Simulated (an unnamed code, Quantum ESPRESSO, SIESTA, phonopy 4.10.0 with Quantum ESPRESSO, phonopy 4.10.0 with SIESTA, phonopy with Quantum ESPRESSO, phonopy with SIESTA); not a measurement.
## CsIn (Fm-3m): what a setting does to phonons from forces

Which setting is enough for the force constants of CsIn (Fm-3m)?

Program: Quantum ESPRESSO 7.5. Level of theory: DFT LDA, scalar-relativistic, plane waves, JTH PAW pseudopotentials (first level). Results are calculated unless marked as measured.

The structure was built from a prototype and need not be the compound's stable phase.

## Step 1: The structure

The structure is cubic, space group Fm-3m (No. 225). Conventional cell: a = 7.419 Å, b = 7.419 Å, c = 7.419 Å, α = 90.00°, β = 90.00°, γ = 90.00°. Nearest to Cs lie 6 In at 3.71 Å. In has 6 Cs at 3.71 Å nearest. Farther neighbours are not listed.

## Step 2: A first look

A cheap run with smearing and empty bands tells whether the crystal has a gap, which sets the smearing width and the k meshes later on.

This step: DFT LDA, scalar-relativistic, plane waves, PAW; PAW set soft_1 (unnamed code).

Contents of input.yaml:

```yaml
crystal:
  lattice:
    - [0.0, 3.70947, 3.70947]
    - [3.70947, 0.0, 3.70947]
    - [3.70947, 3.70947, 0.0]
  atoms:
    - { symbol: Cs, position: [0.0, 0.0, 0.0] }
    - { symbol: In, position: [0.5, 0.5, 0.5] }
kpoints:
  mp_grid: { grid: [4, 4, 4] }
hamiltonian:
  xc: lda
  pseudopotentials: { kind: paw, paw: { folder: soft_1 }, xc_functional: pbe }
scf:
  occupations: { method: gaussian, width: 0.1 }
output:
  forces: true
  stress: true
  eigenvalues: true
```

On the command line:

```sh
> dft run input.yaml --threads 2 --pin off --max-ram 5120MiB --backend cpu --events-out ev --progress --plain --runs-dir out
```

Numbers of over 12 decimals in the logs are rounded to 6 here.

Log:

```text
Engine: dft, aarch64-unknown-linux-gnu
Pseudopotentials: kind: paw
Pseudopotential: Cs, paw, valence charge 9, recommended cutoff 420 eV (normal), soft_1/Cs.paw
Pseudopotential: In, paw, valence charge 13, recommended cutoff 420 eV (normal), soft_1/In.paw
Functional definition: SPW92
  exchange = slater_x
  correlation = pw_c
Crystal: 2 atoms, lattice volume = 102.086 Å³
Basis set: ecut = 420 eV, 1989 PW (Γ)
Bands: 15, of which v1, the nominal top of the filled ones, is band 11 counted from 1 (10 counted from 0)
Symmetry: 48 space group operations
Space group: Fm-3m (ITA 225), of the structure as read, at distance tolerance 4.7e-5 Å
k-points: 8 of 64
Non-local potential: Cs, projectors of the file, l = 0: 3, l = 1: 2, l = 2: 2, l = 3: 2
Non-local potential: In, projectors of the file, l = 0: 2, l = 1: 2, l = 2: 2, l = 3: 1
[...]
E_ewald      = -1359.828401
  E_core_change = 0.555094  (= ΣΔE_core)
  E_smearing   = -0.011063  (= −TS)
  E_closure    = -0.000000  (closes the sum)
  Σ components = -10961.325447   (vs F -10961.325447, Δ=0.00e0)
--- Forces (eV/Å), atoms counted from 1 ---
  atom   1  Cs    -0.00000000     0.00000000     0.00000000
  atom   2  In     0.00000000    -0.00000000     0.00000000
  max |Σ_I F_I| component: 5.99e-29 eV/Å
--- Stress (GPa, compression-positive) ---
        0.364397      -0.000000       0.000000
        0.000000       0.364397       0.000000
        0.000000      -0.000000       0.364397
  P = ⅓ Tr σ = 0.3644 GPa (3.644 kbar)
--- Band table (eV; the first three rows and the last of 8) ---
  k-point 0: bands = [... 7 lower, -4.3897, -4.3897, -0.8050, 6.8007, 6.8007, 6.8007, 7.7807, 7.7807]
  k-point 1: bands = [... 7 lower, -4.3880, -4.3880, -0.2493, 4.7968, 5.8039, 5.8039, 7.9092, 8.5144]
  k-point 2: bands = [... 7 lower, -4.3862, -4.3862, 0.4051, 3.5959, 5.2672, 5.2672, 8.6250, 9.8335]
  k-point 7: bands = [... 7 lower, -4.5805, -4.5213, 0.0173, 4.9910, 5.1702, 5.1702, 8.6136, 8.6136]
[key lines of the parts left out:]
SCF converged after 7 iterations
Free energy (F): -10961.325447 eV
Fermi energy:    5.091611 eV
```

Run time: 1.1 s. Hardware: 2 threads of Arm Neoverse N1, shared host; peak memory 0.3 GiB; 2.1 s of CPU time.

Worked out from the results:

- pressure: 0.3644 GPa
- volume per atom: 51.04 Å³
- gap on the k-mesh: 0 eV

No gap opens on this mesh, so smearing is kept; the start stands at 0.36 GPa.

## Step 3: The level's own cell, Quantum ESPRESSO LDA

A level has its own equilibrium cell, which is sought here; levels that aren't relaxed below take the first one's cell. Plane waves with JTH PAW potentials: the basis doesn't move with the atoms and converges with the cutoff.

This step: DFT LDA, scalar-relativistic, plane waves, JTH PAW pseudopotentials (Quantum ESPRESSO 7.5).

Contents of relax.py:

```python
import os
import numpy as np
from ase.io import read, write
from ase.calculators.espresso import Espresso, EspressoProfile
from ase.constraints import FixSymmetry
from ase.optimize import BFGS
from ase.filters import FrechetCellFilter

def calculator(label):
    return Espresso(profile=EspressoProfile(command='mpirun -n 2 pw.x -nk 2', pseudo_dir=os.path.abspath('pseudo')), directory=label,
                    pseudopotentials={'Cs': 'Cs.upf', 'In': 'In.upf'}, kpts=(10, 10, 10),
                    input_data=dict(ecutwfc=54.0, ecutrho=270.0, occupations='smearing', smearing='fd', degauss=0.00735, conv_thr=1e-10,
                                    mixing_beta=0.7, electron_maxstep=200, tprnfor=True, tstress=True))

atoms = read('POSCAR')
atoms.set_constraint(FixSymmetry(atoms, symprec=1e-3))
atoms.calc = calculator('relax')
opt = BFGS(FrechetCellFilter(atoms), trajectory='relax.traj')
if not opt.run(fmax=0.002, steps=80):
    raise RuntimeError('relaxation not converged')
print('cell', atoms.cell.cellpar().round(4), 'volume per atom', round(atoms.get_volume() / len(atoms), 4))
```

Contents of POSCAR:

```
Cs In
 1.0000000000000000
     0.0000000000000000    3.7094700000000000    3.7094700000000000
     3.7094700000000000    0.0000000000000000    3.7094700000000000
     3.7094700000000000    3.7094700000000000    0.0000000000000000
 Cs  In 
   1   1
Direct
  0.0000000000000000  0.0000000000000000 -0.0000000000000000
  0.5000000000000000  0.5000000000000000  0.5000000000000000
```

On the command line:

```sh
> python relax.py
```

Log:

```text
[clock times left out]
Step          Energy          fmax
BFGS:    0   -10935.360857        0.045131
BFGS:    1   -10935.361141        0.041798
BFGS:    2   -10935.364026        0.003894
BFGS:    3   -10935.364305        0.000571
cell [ 5.2711  5.2711  5.2711 60.     60.     60.    ] volume per atom 51.78
```

Relaxation path:

| step | energy less that of the first step (eV) | volume (Å³) |
| --- | --- | --- |
| 1 | 0.0000 | 102.09 |
| 2 | -0.0003 | 102.18 |
| 3 | -0.0032 | 103.43 |
| 4 | -0.0034 | 103.56 |

```
conventional cell, symmetrised  before  after  change
                         a (Å)   7.419  7.454  +0.5 %
                         b (Å)   7.419  7.454  +0.5 %
                         c (Å)   7.419  7.454  +0.5 %
              volume (Å³/atom)   51.04  51.78  +1.4 %
```

The relaxed structure:

```xyz
2
Lattice="0.0000 3.7272 3.7272 3.7272 0.0000 3.7272 3.7272 3.7272 0.0000" Properties=species:S:1:pos:R:3 pbc="T T T"
Cs    0.0000    0.0000    0.0000
In    3.7272    3.7272    3.7272
```

Worked out from the results:

```yaml
volume_per_atom: 51.78 Å³
```

The cutoff is raised for this step, since the stress converges more slowly than the forces and a low one would shrink the cell.

## Step 4: Displaced cells, Quantum ESPRESSO LDA (own cell)

At the zone centre all cells move alike, so single atoms of the unit cell are moved, by 0.02 Å along the few directions that symmetry leaves unlike. A plane-wave run of another program serves as the yardstick of the series.

Contents of forces.py:

```python
import os
import numpy as np
from ase.io import read, write
from ase.calculators.espresso import Espresso, EspressoProfile
from glob import glob

def calculator(label):
    return Espresso(profile=EspressoProfile(command='mpirun -n 2 pw.x -nk 2', pseudo_dir=os.path.abspath('pseudo')), directory=label,
                    pseudopotentials={'Cs': 'Cs.upf', 'In': 'In.upf'}, kpts=(10, 10, 10),
                    input_data=dict(ecutwfc=40.0, ecutrho=200.0, occupations='smearing', smearing='fd', degauss=0.00735, conv_thr=1e-10,
                                    mixing_beta=0.7, electron_maxstep=200, tprnfor=True, tstress=False))

forces = []
for name in sorted(glob('POSCAR-*')):
    atoms = read(name, format='vasp')
    atoms.calc = calculator(name.replace('POSCAR', 'disp'))
    forces.append(atoms.get_forces())
    print(name, 'energy', round(atoms.get_potential_energy(), 6), 'eV  largest force', round(float(abs(forces[-1]).max()), 5), 'eV/A', flush=True)
np.save('forces.npy', np.array(forces))
```

Contents of POSCAR:

```
Cs In
 1.0000000000000000
     0.0000000000000000    3.7272402999999987    3.7272402999999978
     3.7272402999999983    0.0000000000000000    3.7272402999999983
     3.7272402999999983    3.7272402999999992    0.0000000000000000
 Cs  In 
   1   1
Direct
  0.0000000000000000  0.0000000000000000 -0.0000000000000000
  0.5000000000000001  0.5000000000000000  0.4999999999999999
```

Contents of displace.py:

```python
import phonopy
from phonopy.interface.calculator import read_crystal_structure, write_supercells_with_displacements

cell, info = read_crystal_structure('POSCAR', interface_mode='vasp')
ph = phonopy.Phonopy(cell, supercell_matrix=[1, 1, 1], primitive_matrix='P')
ph.generate_displacements(distance=0.02)
write_supercells_with_displacements('vasp', ph.supercell, ph.supercells_with_displacements)
ph.save('phonopy_disp.yaml')
print(len(ph.supercells_with_displacements), 'displaced supercells of', len(ph.supercell), 'atoms')
```

On the command line:

```sh
> python displace.py
> python forces.py
```

Log:

```text
POSCAR-001 energy -10935.290617 eV  largest force 0.01594 eV/A
POSCAR-002 energy -10935.290617 eV  largest force 0.01598 eV/A
```

The largest force component is 0.016 eV/Å. The forces are taken at 40 Ry, well under the cutoff of the relaxation, so they carry a larger basis error.

## Step 5: From forces to phonons, Quantum ESPRESSO LDA (own cell)

Forces over shifts give the constants, symmetry fills in the rest, and the drift of the forces is removed so that the acoustic modes vanish at Γ.

Contents of phonons.py:

```python
import numpy as np
import phonopy

ph = phonopy.load('phonopy_disp.yaml', produce_fc=False, is_nac=False)
f = np.load('forces.npy')
ph.forces = f - f.mean(axis=1, keepdims=True)
ph.produce_force_constants()
ph.symmetrize_force_constants()
ph.run_qpoints([[0, 0, 0]])
print('THz', np.round(ph.qpoints.frequencies[0], 3))
ph.set_irreps([0, 0, 0], degeneracy_tolerance=0.05)
ph.show_irreps()
```

On the command line:

```sh
> python phonons.py
```

Log:

```text
THz [-0.     0.     0.     2.116  2.116  2.116]

-------------------------------
  Irreducible representations
-------------------------------
q-point: [0. 0. 0.]
Point group: m-3m
Point group at q-point: m-3m

Original rotation matrices:

     1         2         3         4         5         6
 --------  --------  --------  --------  --------  --------
  1  0  0  -1  0  0   1  1  1  -1 -1 -1   0  1  0   0 -1  0
  0  1  0   0 -1  0   0  0 -1   0  0  1   1  0  0  -1  0  0
  0  0  1   0  0 -1  -1  0  0   1  0  0  -1 -1 -1   1  1  1

     7         8         9        10        11        12
 --------  --------  --------  --------  --------  --------
  0  0 -1   0  0  1  -1 -1 -1   1  1  1   0 -1  0   0  1  0
  1  1  1  -1 -1 -1   0  0  1   0  0 -1  -1  0  0   1  0  0
  0 -1  0   0  1  0   0  1  0   0 -1  0   0  0 -1   0  0  1

    13        14        15        16        17        18
 --------  --------  --------  --------  --------  --------
  0  0  1   0  0 -1  -1  0  0   1  0  0   0  0  1   0  0 -1
 -1 -1 -1   1  1  1   0 -1  0   0  1  0   1  0  0  -1  0  0
  1  0  0  -1  0  0   1  1  1  -1 -1 -1   0  1  0   0 -1  0

    19        20        21        22        23        24
 --------  --------  --------  --------  --------  --------
 -1  0  0   1  0  0  -1 -1 -1   1  1  1   0 -1  0   0  1  0
  1  1  1  -1 -1 -1   0  1  0   0 -1  0   0  0 -1   0  0  1
  0  0 -1   0  0  1   1  0  0  -1  0  0   1  1  1  -1 -1 -1

    25        26        27        28        29        30
 --------  --------  --------  --------  --------  --------
  0  1  0   0 -1  0   0  0 -1   0  0  1   1  0  0  -1  0  0
 -1 -1 -1   1  1  1   0 -1  0   0  1  0   0  0  1   0  0 -1
  0  0  1   0  0 -1  -1  0  0   1  0  0  -1 -1 -1   1  1  1

    31        32        33        34        35        36
 --------  --------  --------  --------  --------  --------
  1  1  1  -1 -1 -1   0  1  0   0 -1  0   0  0 -1   0  0  1
[...]
37        38        39        40        41        42
 --------  --------  --------  --------  --------  --------
[...]
43        44        45        46        47        48
 --------  --------  --------  --------  --------  --------
[...]
Transformation matrix:

 0.000  0.500  0.500
 0.500  0.000  0.500
 0.500  0.500  0.000

Rotation matrices after transformation matrix:

     E         i        C4        S4       C4^2       sgh
 --------  --------  --------  --------  --------  --------
[...]
C4        S4       C4^2       sgh       C2        sgd
 --------  --------  --------  --------  --------  --------
[...]
C4^2       sgh       C2        sgd       C3        S6
 --------  --------  --------  --------  --------  --------
[...]
C2        sgd       C3        S6        C4        S4
 --------  --------  --------  --------  --------  --------
[...]
C3        S6        C2        sgd       C3        S6
 --------  --------  --------  --------  --------  --------
[...]
C4        S4        C3        S6        C4        S4
 --------  --------  --------  --------  --------  --------
[...]
0  1  0   0 -1  0   0  0  1   0  0 -1   0  0  1   0  0 -1
  1  0  0  -1  0  0   1  0  0  -1  0  0   0 -1  0   0  1  0

    C3        S6        C2        sgd       C3        S6
 --------  --------  --------  --------  --------  --------
  0 -1  0   0  1  0  -1  0  0   1  0  0   0 -1  0   0  1  0
  0  0  1   0  0 -1   0  0  1   0  0 -1   0  0 -1   0  0  1
 -1  0  0   1  0  0   0  1  0   0 -1  0   1  0  0  -1  0  0

    C2        sgd       C3        S6        C4        S4
 --------  --------  --------  --------  --------  --------
 -1  0  0   1  0  0   0  1  0   0 -1  0   1  0  0  -1  0  0
  0  0 -1   0  0  1   0  0 -1   0  0  1   0  0 -1   0  0  1
  0 -1  0   0  1  0  -1  0  0   1  0  0   0  1  0   0 -1  0

Character table:

  1 (  -0.000): T1u
    ( 3,   0.0) ( 3, 180.0) ( 1,   0.0) ( 1, 180.0) ( 1, 180.0) ( 1,   0.0)
    ( 1,   0.0) ( 1, 180.0) ( 1, 180.0) ( 1,   0.0) ( 1, 180.0) ( 1,   0.0)
    ( 1, 180.0) ( 1,   0.0) ( 1, 180.0) ( 1,   0.0) ( 0,   0.0) ( 0,   0.0)
    ( 1, 180.0) ( 1,   0.0) ( 0,   0.0) ( 0,   0.0) ( 1,   0.0) ( 1, 180.0)
    ( 0,   0.0) ( 0,   0.0) ( 1, 180.0) ( 1,   0.0) ( 0,   0.0) ( 0,   0.0)
    ( 1,   0.0) ( 1, 180.0) ( 0,   0.0) ( 0,   0.0) ( 1,   0.0) ( 1, 180.0)
    ( 0,   0.0) ( 0,   0.0) ( 1, 180.0) ( 1,   0.0) ( 0,   0.0) ( 0,   0.0)
    ( 1, 180.0) ( 1,   0.0) ( 0,   0.0) ( 0,   0.0) ( 1,   0.0) ( 1, 180.0)

  4 (   2.116): T1u
    ( 3,   0.0) ( 3, 180.0) ( 1,   0.0) ( 1, 180.0) ( 1, 180.0) ( 1,   0.0)
    ( 1,   0.0) ( 1, 180.0) ( 1, 180.0) ( 1,   0.0) ( 1, 180.0) ( 1,   0.0)
    ( 1, 180.0) ( 1,   0.0) ( 1, 180.0) ( 1,   0.0) ( 0,   0.0) ( 0,   0.0)
    ( 1, 180.0) ( 1,   0.0) ( 0,   0.0) ( 0,   0.0) ( 1,   0.0) ( 1, 180.0)
    ( 0,   0.0) ( 0,   0.0) ( 1, 180.0) ( 1,   0.0) ( 0,   0.0) ( 0,   0.0)
    ( 1,   0.0) ( 1, 180.0) ( 0,   0.0) ( 0,   0.0) ( 1,   0.0) ( 1, 180.0)
    ( 0,   0.0) ( 0,   0.0) ( 1, 180.0) ( 1,   0.0) ( 0,   0.0) ( 0,   0.0)
    ( 1, 180.0) ( 1,   0.0) ( 0,   0.0) ( 0,   0.0) ( 1,   0.0) ( 1, 180.0)
```

Numbers from this step:

```
highest optical zone-centre mode (no LO-TO term) : 70.59 cm⁻¹
lowest optical zone-centre mode                  : 70.59 cm⁻¹
```

No LO-TO term; unit eigenvectors of the mass-weighted matrix. The modes at Γ (shares of kinetic energy by element, %):

```
mode  frequency (cm⁻¹)  symmetry  Cs %  In %
   1               0.0       T1u    54    46
   2               0.0       T1u    54    46
   3               0.0       T1u    54    46
   4              70.6       T1u    46    54
   5              70.6       T1u    46    54
   6              70.6       T1u    46    54
```

Displacements in mode 6 (70.6 cm⁻¹), the largest set to 1:
```
Cs1  0.00  0.01 -0.86
In2  0.00 -0.01  1.00
```

The lowest optical mode at Γ lies at 71 cm⁻¹.

## Step 6: Forces on displaced atoms, shift 0.02 Å

A small shift can drown in the noise of the forces and a large one picks up anharmonic terms, so the shift is scanned. Strictly confined atomic orbitals (DZ) keep the basis small; forces then carry an error of the basis and a ripple from the real-space grid.

This step: DFT LDA, numerical atomic orbitals (DZ), PseudoDojo norm-conserving pseudopotentials converted to PSML (SIESTA 5.4.2).

Contents of forces.py:

```python
import os
import numpy as np
from ase.io import read, write
from ase.units import Rydberg
from ase.calculators.siesta import Siesta
from ase.calculators.siesta.parameters import Species
from glob import glob

def calculator(label):
    return Siesta(label='siesta', directory=label, command='mpirun -n 2 siesta < PREFIX.fdf > PREFIX.out', xc='PW92', basis_set='DZ',
                  energy_shift=0.002 * Rydberg, mesh_cutoff=800 * Rydberg, spin='non-polarized', pseudo_path=os.path.abspath('pseudo'), symlink_pseudos=True,
                  species=[Species(symbol=e, basis_set='DZ', pseudopotential=e + '.psml') for e in ['Cs', 'In']],
                  fdf_arguments={'kgrid.MonkhorstPack': ['10 0 0 0.0', '0 10 0 0.0', '0 0 10 0.0'], 'SCF.DM.Tolerance': 1e-6, 'MaxSCFIterations': 200, 'SCF.MustConverge': True,
                                 'ElectronicTemperature': '0.1 eV', 'SCF.Mixer.Weight': 0.2, 'SCF.Mixer.History': 8, 'Diag.ParallelOverK': True,
                                 'Grid.CellSampling': ['0.5 0.5 0.0', '0.5 0.0 0.5', '0.0 0.5 0.5']})

forces = []
for name in sorted(glob('POSCAR-*')):
    atoms = read(name, format='vasp')
    atoms.calc = calculator(name.replace('POSCAR', 'disp'))
    forces.append(atoms.get_forces())
    print(name, 'energy', round(atoms.get_potential_energy(), 6), 'eV  largest force', round(float(abs(forces[-1]).max()), 5), 'eV/A', flush=True)
np.save('forces.npy', np.array(forces))
```

POSCAR is that of step 4.

displace.py is that of step 4.

On the command line:

```sh
> python displace.py
> python forces.py
```

Log:

```text
POSCAR-001 energy -2438.716766 eV  largest force 0.02356 eV/A
POSCAR-002 energy -2438.716767 eV  largest force 0.02351 eV/A
```

The largest force component is 0.024 eV/Å.

## Step 7: Force constants by phonopy, shift 0.02 Å

phonons.py is that of step 5.

On the command line:

```sh
> python phonons.py
```

Log:

```text
THz [-0.     0.     0.     2.568  2.568  2.568]

-------------------------------
  Irreducible representations
-------------------------------
q-point: [0. 0. 0.]
Point group: m-3m
Point group at q-point: m-3m

Original rotation matrices:

     1         2         3         4         5         6
 --------  --------  --------  --------  --------  --------
  1  0  0  -1  0  0   1  1  1  -1 -1 -1   0  1  0   0 -1  0
  0  1  0   0 -1  0   0  0 -1   0  0  1   1  0  0  -1  0  0
  0  0  1   0  0 -1  -1  0  0   1  0  0  -1 -1 -1   1  1  1

     7         8         9        10        11        12
 --------  --------  --------  --------  --------  --------
[...]
13        14        15        16        17        18
 --------  --------  --------  --------  --------  --------
[...]
37        38        39        40        41        42
[...]
43        44        45        46        47        48
[...]
Transformation matrix:

 0.000  0.500  0.500
 0.500  0.000  0.500
 0.500  0.500  0.000

[...]
C4        S4       C4^2       sgh       C2        sgd
[...]
C4^2       sgh       C2        sgd       C3        S6
[...]
C2        sgd       C3        S6        C4        S4
[...]
C3        S6        C2        sgd       C3        S6
[...]
C4        S4        C3        S6        C4        S4
[...]
C3        S6        C2        sgd       C3        S6
 --------  --------  --------  --------  --------  --------
[...]
C2        sgd       C3        S6        C4        S4
 --------  --------  --------  --------  --------  --------
[...]
0  0 -1   0  0  1   0  0 -1   0  0  1   0  0 -1   0  0  1
  0 -1  0   0  1  0  -1  0  0   1  0  0   0  1  0   0 -1  0

Character table:

  1 (  -0.000): T1u
    ( 3,   0.0) ( 3, 180.0) ( 1,   0.0) ( 1, 180.0) ( 1, 180.0) ( 1,   0.0)
    ( 1,   0.0) ( 1, 180.0) ( 1, 180.0) ( 1,   0.0) ( 1, 180.0) ( 1,   0.0)
    ( 1, 180.0) ( 1,   0.0) ( 1, 180.0) ( 1,   0.0) ( 0,   0.0) ( 0,   0.0)
[...]
4 (   2.568): T1u
[...]
( 0,   0.0) ( 0,   0.0) ( 1, 180.0) ( 1,   0.0) ( 0,   0.0) ( 0,   0.0)
    ( 1, 180.0) ( 1,   0.0) ( 0,   0.0) ( 0,   0.0) ( 1,   0.0) ( 1, 180.0)
```

The highest optical mode goes from 71 cm⁻¹ in the first run to 86 cm⁻¹ in the same cell.

## Step 8: The two compared: Quantum ESPRESSO LDA JTH PAW 40 (own cell) and SIESTA LDA DZ, shift 0.02 A

Both runs label their modes, so like is set beside like.

Worked out from the results:

```yaml
root_mean_square_difference: 15.08 cm⁻¹
largest_difference: 15.08 cm⁻¹
```

Optical modes, paired by symmetry label. Frequencies side by side, by row:

```csv
q (reciprocal lattice),mode,Quantum ESPRESSO LDA JTH PAW 40 (own cell) (cm⁻¹),"SIESTA LDA DZ, shift 0.02 A (cm⁻¹)"
0 0 0,4,70.59,85.67
0 0 0,5,70.59,85.67
0 0 0,6,70.59,85.67
```

The largest difference on the solved modes is 15.1 cm⁻¹, 21 % of the first level's highest frequency, on a mode that goes from 71 to 86 cm⁻¹.

(Part 1 of 3 ends here.)

[Host names and launcher messages were left out of these logs when they were recorded.]

[Logs are printed without paths, hosts, clocks, repeated set-up lines and the standing remarks that a program may print on its own settings, such as how far it seeks lower states.]

[Hosts, paths, dates, database ids (printed as entryN), source tags and the programs' standing remarks are cut or masked in the printed files.]
